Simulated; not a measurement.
# Phonons of VGa2 in the AlB2 type, part 2 of 3

Question: is the lattice of VGa2 in the AlB2 type stable, and if so, what are its coupling constant and resistivity?

DFT PBEsol, scalar-relativistic, plane waves, PAW; PAW set soft_1.

So far. Step 3 (Relaxing cell and atoms): The largest force is now zero by symmetry and the largest stress component 0.036 GPa. The relaxed cell has a = 4.320, c = 2.617 Å (conventional setting).

The structure was built from a prototype and need not be the compound's stable phase.

## 4. Relaxing tightly for phonons

No force is left; the cell is relaxed once more with another smearing and tight thresholds.

File input.yaml:

```yaml
crystal:
  lattice:
    - [4.3201237408, 0.0, 0.0]
    - [-2.1600618704, 3.741336907, 0.0]
    - [0.0, 0.0, 2.6165230429]
  atoms:
    - { symbol: V, position: [0.0, 0.0, 0.0] }
    - { symbol: Ga, position: [0.3333333333, 0.6666666667, 0.5] }
    - { symbol: Ga, position: [0.6666666667, 0.3333333333, 0.5] }
kpoints:
  mp_grid: { grid: [9, 9, 12] }
hamiltonian:
  xc: pbesol
  pseudopotentials: { kind: paw, paw: { folder: soft_1 }, xc_functional: pbe }
scf:
  occupations: { method: methfessel_paxton, width: 0.2 }
output:
  forces: true
  stress: true
  eigenvalues: true
relax:
  adjacent_minimum: "off"
  f_tol: 0.001
  max_steps: 60
  cell: { stress_tol: 0.01 }
```

Run with:

```sh
$ dft run input.yaml --threads 4 --pin off --max-ram 12288MiB --backend cpu --events-out ev --progress --plain --runs-dir out
```

Numbers of over 12 decimals in the logs are rounded to 6 here.

The log of the run:

```text
[the first part of the log is left out]
  E_paw        = -5003.173479  (= ΣΔE_a)
  E_vpaw       = -1026.292121  (= ΣTr[D̂ρ^β])
  E_aug_tail   = 0.000628  (compensation charges beyond the density's cutoff)
  E_ewald      = -4357.760977
  E_core_change = 1.875638  (= ΣΔE_core)
  E_smearing   = 0.002700  (= −TS)
  E_closure    = -0.000000  (closes the sum)
  Σ components = -10371.891431   (vs F -10371.891431, Δ=0.00e0)
[...]
--- Stress (GPa, compression-positive) ---
       -0.000458       0.000000       0.000000
       -0.000000      -0.000458       0.000000
        0.000000       0.000000      -0.002148
  P = ⅓ Tr σ = -0.0010 GPa (-0.010 kbar)
--- Band table (eV; the first three rows and the last of 84) ---
[...]
--- Relaxed structure (3 steps of the walk, 3 accepted, 1 SCFs on fresh bases) ---
[...]
cell:  # Å, volume = 42.2825 Å³
    - [4.319445, 0.0, 0.0]
    - [-2.159723, 3.740749, 0.0]
    - [0.0, 0.0, 2.616822]
  atoms:
    - { symbol: V, position: [0, 0, 0.0] }
    - { symbol: Ga, position: [0.333333, 0.666667, 0.5] }
    - { symbol: Ga, position: [0.666667, 0.333333, 0.5] }
```

The job ended after 4.6 s (4 threads of AMD EPYC 7R43, shared host; peak memory 0.48 GiB; 16 s of CPU time).

Little changed from the start: no atom moved by 0.005 Å and no cell edge by 0.1 %.

This step gave:

```
pressure        : -0.001021 GPa
volume per atom : 14.09 Å³/atom
```

The largest force is now zero by symmetry and the largest stress component 0.0021 GPa, small enough for phonons.

## 5. Phonons by linear response: q 2×2×2, k 4×4×6

Couplings are defined for a stable lattice alone, so phonons come first.

File input.yaml:

```yaml
crystal:
  lattice:
    - [4.319445387, 0.0, 0.0]
    - [-2.1597226935, 3.7407494354, 0.0]
    - [0.0, 0.0, 2.6168216347]
  atoms:
    - { symbol: V, position: [0.0, 0.0, 0.0] }
    - { symbol: Ga, position: [0.3333333333, 0.6666666667, 0.5] }
    - { symbol: Ga, position: [0.6666666667, 0.3333333333, 0.5] }
kpoints:
  mp_grid: { grid: [4, 4, 6] }
hamiltonian:
  xc: pbesol
  pseudopotentials: { kind: paw, paw: { folder: soft_1 }, xc_functional: pbe }
scf:
  occupations: { method: methfessel_paxton, width: 0.2 }
output:
  eigenvalues: true
phonons:
  method: dfpt
  qmesh: [2, 2, 2]
  temperatures: { t_max: 1000, t_step: 50 }
  qpath:
    path:
      - [[0.0, 0.0, 0.0], [0.5, 0.0, 0.0], [0.33333333, 0.33333333, 0.0], [0.0, 0.0, 0.0], [0.0, 0.0, 0.5], [0.5, 0.0, 0.5], [0.33333333, 0.33333333, 0.5], [0.0, 0.0, 0.5]]
      - [[0.5, 0.0, 0.5], [0.5, 0.0, 0.0]]
      - [[0.33333333, 0.33333333, 0.5], [0.33333333, 0.33333333, 0.0]]
    npoints: 10
```

The log of the run:

```text
[...]
Crystal: 3 atoms, lattice volume = 42.283 Å³
Basis set: ecut = 420 eV, 831 PW (Γ), exchange–correlation on 60×60×36 points (8 copies of the dense FFT grid, shifted against one another)
Bands: 24, of which v1, the nominal top of the filled ones, is band 20 counted from 1 (19 counted from 0)
Symmetry: 24 space group operations
k-points: 16 of 96
[...]
SCF iter   1: F=—  HF=-10372.706065 eV  |F-HF|=—  |Δ(HF+E_count)|=         —  Δρ=6.52e-2  dr2=3.76e0  ethr=3.10e-3  ⟨swp⟩=4.1  Hψ=1378  notcnv=0
[...]
SCF iter  10: F=-10371.930660 eV  HF=-10371.930660 eV  |F-HF|=0.00e0  |Δ(HF+E_count)|=    0.00e0  S|Δr|=    0.00e0  Δρ=5.29e-8  dr2=7.98e-13  ethr=1.00e-12  ⟨swp⟩=5.3  Hψ=1574  notcnv=0
SCF 1 converged in 10 iterations: F = -10371.930660 eV  dr2 = 7.98e-13
[...]
phonons: the bands overlap, so this run is a metal and interpolates without the dipole-dipole term. If the crystal is really an insulator or semiconductor, its LO-TO splitting is missing
NSCF: frozen V_eff on 16 k-points
[...]
DFPT response loops at q = (0, 0, 0) (fractional): preconditioner auto → Kerker (q_TF=auto, 2.692 Å⁻¹) (partly filled bands, converged f_vac=0.000); β = 1.00, the filter's whole step (`scf.mixing.beta` (0.50) is not read by the response loops under this deck's `scf.mixing.preconditioner`; to damp them name `kerker` or `kerker_dos`, under which they read `scf.mixing.beta`, and type it under 1.00, their step now; both keys bind the ground state too); Broyden in place of MSR1
[...]
SCF converged after 10 iterations
Stability not checked: this state was not tested for a lower state beside it, because cold or Methfessel-Paxton smearing, or corrected tetrahedra, fill the levels in a way that the test cannot read (fill_not_monotonic; see scf.lower_state_search)
Free energy (F): -10371.930660 eV
[...]
Internal energy: -10371.927271 eV  (E = F + TS)
E sigma→0 (E₀):  -10371.929813 eV
Entropy (-TS):   -0.003389 eV (-1.130 meV/atom)
Fermi energy:    14.497454 eV
Step filling:    the computed levels leave a gap of 0.0000 eV = 0.0 smearing widths at the electron count; against every level under it full and every level over it empty, smearing changes F+E_penalty+E_count by -5.260 meV and its σ→0 estimate by -4.413 meV
[...]
--- Band table (eV; the first three rows and the last of 16) ---
  k-point 0: bands = [... 16 lower, 11.0332, 12.5747, 12.9228, 15.6336, 15.6336, 16.3344, 16.3344, 18.0444]
  k-point 1: bands = [... 16 lower, 11.6209, 13.0806, 13.5028, 14.4625, 14.4625, 17.8258, 17.8258, 17.9629]
  k-point 2: bands = [... 16 lower, 13.1922, 13.1922, 13.3950, 13.3950, 14.6519, 17.1749, 17.4550, 17.4550]
  k-point 15: bands = [... 16 lower, 10.7364, 12.1597, 12.6398, 15.2935, 15.6737, 15.7073, 16.5353, 16.7999]
--- Phonons (Γ-DFPT): 4 representative perturbations + reference (Σ response iterations 12) ---
  ASR residual: 4.821e-5 → 0.000e0 eV/Å²; symmetrization residual: 6.133e-6 eV/Å²
  ASR residual per site (eV/Å²): 4.08e-6 4.82e-5 4.82e-5
  Γ frequencies (cm⁻¹): 0.00 0.00 0.00 75.48 166.81 173.57 173.57 224.61 224.61
--- Phonons (arbitrary-q DFPT): 4 irreducible q on the 2×2×2 mesh ---
  q = [0.0000, 0.0000, 0.0000] (star 1, of the zone-centre solve; hermiticity 1.64e-6, symmetrization 5.73e-12): -0.00 -0.00 0.00 75.48 166.81 173.57 173.57 224.61 224.61
  q = [0.0000, 0.0000, -0.5000] (star 1, 4 solved perturbations in 88 linear systems a pass and spin channel, the states on 28 of 96 k-point pairs; hermiticity 1.21e-9, symmetrization 6.04e-10): 83.81 107.13 107.13 186.21 225.11 227.92 227.92 260.87 260.87
  q = [0.0000, -0.5000, 0.0000] (star 3, 6 solved perturbations on 28 of 96 k-point pairs; hermiticity 1.47e-6, symmetrization 7.75e-14): 69.14 73.97 78.60 84.12 137.80 176.54 200.78 219.72 260.75
[...]
sum rule: each row above includes the acoustic sum rule's correction from the zone centre's row sums; it moved no ω² by more than (0.43 cm⁻¹)²
  mesh force constants: q→R imaginary residual 2.23e-17; ASR residual 4.821e-5 → 0.000e0 eV/Å²; symmetrization residual 7.105e-15 eV/Å²
  interpolated dispersion: 93 rows × 9 modes
  density of states and harmonic sums: on the 18×18×24 q-mesh, interpolated from the force constants of a 2×2×2 supercell (no non-analytic term)
  largest difference from the sums on the solved wave vectors: F 5.18e-2 eV, S 8.07e-5 and C_V 2.90e-5 eV/K
  zero-point energy: 0.093514 eV/cell   skipped modes (ω ≤ 0): 27, of them read as no rigid motion or as one in doubt: 24 (3.858e-2 modes/cell left out, lowest -26.44 cm⁻¹)   left out of the sums: 4.33e-3 of the cell's modes: C_V's classical limit lies that fraction below 3 k_B per atom; for a crystal, a wire or a layer, F and S can be off by more, and a phonons.interpolated_qmesh denser along its periods is the remedy for the sampling
```

Elapsed: 18 s, on 4 threads; peak memory 0.58 GiB.

This step gave:

* zero point energy: 0.09351 eV/cell
* share of imaginary modes in the plain interpolation between solved wavevectors: 0.0045
* highest frequency, solved or plainly interpolated: 274.1 cm⁻¹

Solved on the 2×2×2 mesh alone; all other wavevectors are interpolated. Phonon branches along the path, in cm⁻¹:

| point | branch 1 | branch 2 | branch 3 | branch 4 | branch 5 | branch 6 | branch 7 | branch 8 | branch 9 |
| --- | --- | --- | --- | --- | --- | --- | --- | --- | --- |
| Γ | 0 | 0 | 0 | 76 | 167 | 174 | 174 | 225 | 225 |
| halfway | -25 | 62 | 78 | 112 | 141 | 164 | 170 | 234 | 245 |
| M | 69 | 74 | 79 | 84 | 138 | 176 | 201 | 220 | 261 |
| halfway | 65 | 80 | 84 | 91 | 138 | 178 | 204 | 221 | 256 |
| K | 60 | 83 | 83 | 120 | 120 | 179 | 218 | 218 | 248 |
| halfway | -23 | 68 | 78 | 128 | 136 | 160 | 172 | 235 | 248 |
| Γ | 0 | 0 | 0 | 76 | 167 | 174 | 174 | 225 | 225 |
| halfway | 86 | 86 | 99 | 142 | 182 | 218 | 218 | 226 | 226 |
| A | 84 | 107 | 107 | 186 | 225 | 228 | 228 | 261 | 261 |
| halfway | 94 | 108 | 161 | 189 | 201 | 226 | 230 | 234 | 271 |
| L | 80 | 153 | 167 | 168 | 194 | 204 | 234 | 240 | 274 |
| halfway | 79 | 162 | 166 | 174 | 176 | 213 | 225 | 254 | 266 |
| H | 77 | 166 | 166 | 184 | 184 | 185 | 248 | 248 | 260 |
| halfway | 91 | 117 | 171 | 190 | 190 | 219 | 229 | 240 | 269 |
| A | 84 | 107 | 107 | 186 | 225 | 228 | 228 | 261 | 261 |
| jump to L | 80 | 153 | 167 | 168 | 194 | 204 | 234 | 240 | 274 |
| halfway | 77 | 130 | 137 | 149 | 153 | 174 | 227 | 239 | 255 |
| M | 69 | 74 | 79 | 84 | 138 | 176 | 201 | 220 | 261 |
| jump to H | 77 | 166 | 166 | 184 | 184 | 185 | 248 | 248 | 260 |
| halfway | 69 | 124 | 124 | 172 | 172 | 182 | 225 | 225 | 254 |
| K | 60 | 83 | 83 | 120 | 120 | 179 | 218 | 218 | 248 |

The phonon branches as a text plot (rows in cm⁻¹):

```
    268 |                        ********   **** **
    255 |   *********          ***      ****   **  *************
    243 |  *         **       *   *  *** ** ***  ** *    **     *
    230 |*****     ******************** *  ***********     **
    218 |     *****         *  * ** *  *    ** *      ***    ****
    205 |     *****           *    **** *  *  *  *     **
    193 |          *       * *   ***  *  *** *** **
    180 |    ********    ** *  **   *  ***  *   * ** ************
    168 |****       ********  *    ********* *   ****    *  *
    155 | **         **      *        **   *     ****     *  *
    142 |    ****   **      *        *        *    ******  *  *
    130 |   *    *****            *         *  *    **      *  **
    117 |         **             *  *        *       **      *
    105 |    *   *         ** ******          ***     *       *
     92 |  *    *         * ****  ***        **        *       *
     80 |***************** *    **   ********  *************    *
     67 | * * ***    *                                  *   ****
     55 |  *     ***   *  **                                    *
     42 | *  *        *   *
     30 |*             * *
     17 |*          *    *
      5 |               *
     -8 |*
    -21 | ***        ***
         Γ    M   K     Γ       A     L  H     A|L     M|H      K
```

Lowest modes at the softest wavevector of the mesh. Modes at q = (0.500, 0.500, 0.000), with each element's share of the kinetic energy:

| mode | frequency (cm⁻¹) | V % | Ga % |
| --- | --- | --- | --- |
| 1 | 69.1 | 79 | 21 |
| 2 | 74.0 | 0 | 100 |
| 3 | 78.6 | 2 | 98 |
| 4 | 84.1 | 0 | 100 |
| 5 | 137.8 | 6 | 94 |
| 6 | 176.5 | 98 | 2 |

Displacements in mode 1 (69.1 cm⁻¹), the largest set to 1, in the home cell:
```
V1  0.58 1.00 0.00
Ga2 0.18 0.31 0.00
Ga3 0.18 0.31 0.00
```

Displacements in mode 6 (176.5 cm⁻¹), the largest set to 1, in the home cell:
```
V1   0.00  0.00  1.00
Ga2  0.00  0.00 -0.08
Ga3  0.00  0.00 -0.08
```

The modes has structure finer than the step of the table below, so its rows give means over 10 cm⁻¹, whole bins alone (the curve runs from -36.8 to 292 cm⁻¹). Peaks (cm⁻¹: height): Ga 81.1: 0.0549, 139.0: 0.0425, 167.9: 0.0321, 225.8: 0.0576, 254.7: 0.0521; V 176.2: 0.0651, 227.8: 0.0218.

Phonopy on the run's constants, 15x15x21 mesh, Gaussian sigma 2.3 cm⁻¹. Modes against wavenumber; means over each step; values in 1/cm⁻¹/cell:

| wavenumber (cm⁻¹) | Ga | V |
| --- | --- | --- |
| -30 | 3.4e-4 | 1.5e-4 |
| -20 | 0.00147 | 5.9e-4 |
| -10 | 0.00108 | 4.2e-4 |
| 0 | 1.4e-4 | 5.4e-5 |
| 10 | 8.4e-4 | 3.4e-4 |
| 20 | 0.00129 | 4.8e-4 |
| 30 | 0.00334 | 0.00114 |
| 40 | 0.00389 | 0.00121 |
| 50 | 0.00723 | 0.00175 |
| 60 | 0.0137 | 0.00198 |
| 70 | 0.0234 | 0.00181 |
| 80 | 0.0485 | 0.00266 |
| 90 | 0.0331 | 0.00532 |
| 100 | 0.0211 | 0.00540 |
| 110 | 0.0197 | 0.00678 |
| 120 | 0.0186 | 0.00767 |
| 130 | 0.0252 | 0.00888 |
| 140 | 0.0383 | 0.0111 |
| 150 | 0.0284 | 0.0106 |
| 160 | 0.0247 | 0.0167 |
| 170 | 0.0301 | 0.0417 |
| 180 | 0.0289 | 0.0462 |
| 190 | 0.0194 | 0.0148 |
| 200 | 0.0157 | 0.0118 |
| 210 | 0.0145 | 0.0110 |
| 220 | 0.0279 | 0.0123 |
| 230 | 0.0506 | 0.0202 |
| 240 | 0.0319 | 0.0162 |
| 250 | 0.0381 | 0.0155 |
| 260 | 0.0239 | 0.0161 |
| 270 | 0.00418 | 0.00881 |
| 280 | 1.7e-4 | 3.4e-4 |

No LO-TO term; unit eigenvectors of the mass-weighted matrix. Modes at Γ, with each element's share of the kinetic energy:

| mode | frequency (cm⁻¹) | symmetry | V % | Ga % |
| --- | --- | --- | --- | --- |
| 1 | 0.0 | unnamed | 27 | 73 |
| 2 | 0.0 | unnamed | 27 | 73 |
| 3 | 0.0 | unnamed | 27 | 73 |
| 4 | 75.5 | B1g | 0 | 100 |
| 5 | 166.8 | A2u | 73 | 27 |
| 6 | 173.6 | E1u | 73 | 27 |
| 7 | 173.6 | E1u | 73 | 27 |
| 8 | 224.6 | E2g | 0 | 100 |
| 9 | 224.6 | E2g | 0 | 100 |

Displacements in mode 4 (75.5 cm⁻¹), the largest set to 1:
```
V1   0.00  0.00  0.00
Ga2  0.00  0.00  1.00
Ga3  0.00  0.00 -1.00
```

Displacements in mode 7 (173.6 cm⁻¹), the largest set to 1:
```
V1   0.00  1.00  0.00
Ga2  0.00 -0.37  0.00
Ga3  0.00 -0.37  0.00
```

Among the solved wavevectors the lowest mode, translations apart, is 69.1 cm⁻¹, so these are real on this k mesh.

## 6. Resistivity: q 2×2×2, k 4×4×6, scattering 8×8×12

A first run on coarse meshes.

input.yaml, as its differences from that of step 5:

```diff
@@ -28 +28,6 @@
     npoints: 10
+  electrical_resistivity:
+    mesh: [8, 8, 12]
+    temperatures: [20.0, 50.0, 77.0, 100.0, 150.0, 200.0, 300.0, 400.0, 600.0, 800.0]
+  superconductivity: { mesh: [8, 8, 12], eliashberg_equations: false }
+  electron_occupations: "off"
```

The log of the run:

```text
[the first part of the log is left out]
  E_hartree    = 1931.333272
  E_xc         = -242.429825
  E_vxc        = -260.557524  (∫ρ·V_xc dr)
  E_paw        = -5003.440508  (= ΣΔE_a)
  E_vpaw       = -1026.773772  (= ΣTr[D̂ρ^β])
  E_aug_tail   = 0.000627  (compensation charges beyond the density's cutoff)
  E_ewald      = -4357.760977
  E_core_change = 1.875638  (= ΣΔE_core)
  E_smearing   = -0.003389  (= −TS)
  E_closure    = -0.000000  (closes the sum)
  Σ components = -10371.930660   (vs F -10371.930660, Δ=0.00e0)
--- Band table (eV; the first three rows and the last of 16) ---
  k-point 0: bands = ["-49.2444", "-23.2588", "-23.2588", "-22.8263", "-0.8058", "-0.5409", "-0.4618", "-0.4618", "-0.3117", "-0.3117", "-0.2933", "-0.2933", "-0.1151", "-0.1151", "2.5769", "11.0332", "11.0332", "12.5747", "12.9228", "15.6336", "15.6336", "16.3344", "16.3344", "18.0444"]
  k-point 1: bands = ["-49.2250", "-23.2416", "-23.2416", "-22.9734", "-0.6934", "-0.4612", "-0.4612", "-0.3853", "-0.3706", "-0.3706", "-0.3068", "-0.3068", "-0.1646", "-0.1646", "3.2125", "11.6209", "11.6209", "13.0806", "13.5028", "14.4625", "14.4625", "17.8258", "17.8258", "17.9629"]
  k-point 2: bands = ["-49.1861", "-23.2610", "-23.2069", "-23.2069", "-0.5563", "-0.5563", "-0.4892", "-0.4206", "-0.4206", "-0.3017", "-0.3017", "-0.2574", "-0.2574", "-0.0700", "5.1329", "12.2860", "13.1922", "13.1922", "13.3950", "13.3950", "14.6519", "17.1749", "17.4550", "17.4550"]
  k-point 15: bands = ["-49.1664", "-23.4006", "-23.1926", "-23.1913", "-0.6800", "-0.6385", "-0.5400", "-0.4918", "-0.4305", "-0.4203", "-0.2798", "-0.0408", "-0.0333", "0.0456", "8.8105", "10.3636", "10.7364", "12.1597", "12.6398", "15.2935", "15.6737", "15.7073", "16.5353", "16.7999"]
--- Phonons (Γ-DFPT): 4 representative perturbations + reference (Σ response iterations 17) ---
  ASR residual: 3.830e-5 → 0.000e0 eV/Å²; symmetrization residual: 1.528e-7 eV/Å²
  ASR residual per site (eV/Å²): 8.52e-6 3.83e-5 3.83e-5
  Γ frequencies (cm⁻¹): 0.00 0.00 0.00 75.48 166.81 173.57 173.57 224.61 224.61
--- Phonons (arbitrary-q DFPT): 4 irreducible q on the 2×2×2 mesh ---
  q = [0.0000, 0.0000, 0.0000] (star 1, of the zone-centre solve; hermiticity 4.07e-8, symmetrization 5.69e-12): -0.00 0.00 0.00 75.48 166.81 173.57 173.57 224.61 224.61
  q = [0.0000, 0.0000, -0.5000] (star 1, 4 solved perturbations in 88 linear systems a pass and spin channel, the states on 28 of 96 k-point pairs; hermiticity 4.24e-12, symmetrization 2.14e-12): 83.81 107.13 107.13 186.21 225.11 227.92 227.92 260.87 260.87
  q = [0.0000, -0.5000, 0.0000] (star 3, 6 solved perturbations on 28 of 96 k-point pairs; hermiticity 7.24e-8, symmetrization 7.75e-14): 69.14 73.97 78.60 84.12 137.80 176.54 200.78 219.72 260.75
  q = [0.0000, -0.5000, -0.5000] (star 3, 6 solved perturbations on 28 of 96 k-point pairs; hermiticity 3.11e-8, symmetrization 1.36e-13): 80.43 153.14 167.28 168.37 193.57 204.51 234.45 239.74 274.13
  sum rule: each row above includes the acoustic sum rule's correction from the zone centre's row sums; it moved no ω² by more than (0.39 cm⁻¹)²
  mesh force constants: q→R imaginary residual 2.23e-17; ASR residual 3.830e-5 → 0.000e0 eV/Å²; symmetrization residual 5.329e-15 eV/Å²
  interpolated dispersion: 93 rows × 9 modes
  density of states and harmonic sums: on the 18×18×24 q-mesh, interpolated from the force constants of a 2×2×2 supercell (no non-analytic term)
  largest difference from the sums on the solved wave vectors: F 5.18e-2 eV, S 8.07e-5 and C_V 2.90e-5 eV/K
  zero-point energy: 0.093514 eV/cell   skipped modes (ω ≤ 0): 27, of them read as no rigid motion or as one in doubt: 24 (3.858e-2 modes/cell left out, lowest -26.44 cm⁻¹)   left out of the sums: 4.33e-3 of the cell's modes: C_V's classical limit lies that fraction below 3 k_B per atom; for a crystal, a wire or a layer, F and S can be off by more, and a phonons.interpolated_qmesh denser along its periods is the remedy for the sampling
Error: electrical resistivity: the mode of lowest frequency at the wavevector [0.1250, 0.1250, 0.0000] is imaginary, -26.60 cm⁻¹ (written negative): every mode at the wavevectors of the force constants' own supercell is real, and this one is interpolated between them; take force constants of more repeats (phonons.supercell, under dfpt phonons.qmesh), or, with a block electrical_resistivity or superconductivity, name a file of force constants under which the crystal is stable (phonons.electron_phonon_force_constants)
The harmonic force constants that this run solved are whole in <dir>
```

Run time: 20 s. Hardware: 4 threads; peak memory 0.55 GiB.

The run ended with an error.

The program's message: “electrical resistivity: the mode of lowest frequency at the wavevector [0.1250, 0.1250, 0.0000] is imaginary, -26.60 cm⁻¹ (written negative): every mode at the wavevectors of the force constants' own …”

The run stops because a mode is imaginary on the scattering mesh, where no scattering rate is defined; denser k meshes, other smearings and, between solved wavevectors, finer q meshes show whether the instability is real.

[end of part 2 of 3]

[Logs are printed without paths, hosts, clocks, repeated set-up lines and the standing remarks that a program may print on its own settings, such as how far it seeks lower states.]

[Hosts, paths, dates, database ids (printed as entryN), source tags and the programs' standing remarks are cut or masked in the printed files.]
